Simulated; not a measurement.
Records of electronic-structure calculations.

### 1T-HgI2 monolayer in a perpendicular field

The cell holds 3 atoms: 2 I and 1 Hg. Its edges and angles: a = 4.285 Å, b = 4.285 Å, c = 21.521 Å, α = 90.0°, β = 90.0°, γ = 120.0°. Vacuum lies along c.

```xyz
3
Lattice="4.2851 0.0000 0.0000 -2.1425 3.7110 0.0000 0.0000 0.0000 21.5212" Properties=species:S:1:pos:R:3
I     2.1425    1.2370    9.0000
Hg    0.0000    0.0000   10.7606
I     0.0000    2.4740   12.5212
```

- method: plane-wave DFT, PBE-D3(BJ), built-in PAW (and 1 further level or step)
- program: unnamed code
- settings of one run: cutoff 420 eV, 18×18×1 k-mesh, smearing width 0.02585 eV, 1 layers, stack 1T-HgI2 monolayer
- cost: 4 runs, 62 s in all on 2 threads of AMD EPYC 9R45, shared host (the runs of this entry)
- notes: The program’s warnings: xc potential rough in thin density. Semilocal functionals give gaps that are too small, and excitons are not included. Spin-orbit coupling is left out, which matters for the bands of elements this heavy.
- gap without field: 1.36 eV
- ionisation energy, upper face: 6.06 eV
- electron affinity, upper face: 4.70 eV
- equivalent conductor thickness, atoms held: 5.64 Å

The induced dipole equals that of a perfect conductor 5.64 Å thick, while the outer atoms lie 3.52 Å apart; an out-of-plane ε follows only once a thickness t is chosen, by 1 − 1/ε = 5.64 Å / t. The gap stays within 0.01 eV of 1.36 eV over the fields run, up to 0.1 V/Å in size.

[Logs are printed without paths, hosts, clocks, repeated set-up lines and the standing remarks that a program may print on its own settings, such as how far it seeks lower states.]

[Hosts, paths, dates, database ids (printed as entryN), source tags and the programs' standing remarks are cut or masked in the printed files.]

[Maps of the electrostatic potential energy from the program leave out the sawtooth potential of an applied field or a dipole correction, so their vacuum need not be flat; planar profiles and work functions include it.]
